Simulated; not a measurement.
# Calculated records

```
RhI3 monolayer in a perpendicular field
1.0
     6.77975    0.00000    0.00000
    -3.38988    5.87144    0.00000
     0.00000    0.00000   21.03052
I Rh
6 2
Direct
  0.64784 0.00000 0.42795
  0.00000 0.64784 0.42795
  0.35216 0.35216 0.42795
  0.35216 0.00000 0.57205
  0.00000 0.35216 0.57205
  0.64784 0.64784 0.57205
  0.33333 0.66667 0.50000
  0.66667 0.33333 0.50000
# method: plane-wave DFT, PBE-D3(BJ), built-in PAW (set soft_1); PAW set soft_1 (and 1 further level or step)
# program: unnamed code
# settings of one run: cutoff 420 eV, 6×6×1 k-mesh, smearing width 0.02585 eV, 1 layers, stack RhI3 monolayer, PAW set soft 1
# cost: 4 runs, 4.1 min in all on 4 threads of Intel Xeon Platinum 8375C at 2.90GHz (Ice Lake), shared host (the runs of this entry)
# notes: The program’s warnings: xc potential rough in thin density. Semilocal functionals give gaps that are too small, and excitons are not included. Spin-orbit coupling is left out, which matters for the bands of elements this heavy.
# gap without field: 1.28 eV
# ionisation energy, upper face: 5.52 eV
# electron affinity, upper face: 4.24 eV
# equivalent conductor thickness, atoms held: 5.38 Å
```

[Logs are printed without paths, hosts, clocks, repeated set-up lines and the standing remarks that a program may print on its own settings, such as how far it seeks lower states.]

[Hosts, paths, dates, database ids (printed as entryN), source tags and the programs' standing remarks are cut or masked in the printed files.]

[Maps of the electrostatic potential energy from the program leave out the sawtooth potential of an applied field or a dipole correction, so their vacuum need not be flat; planar profiles and work functions include it.]
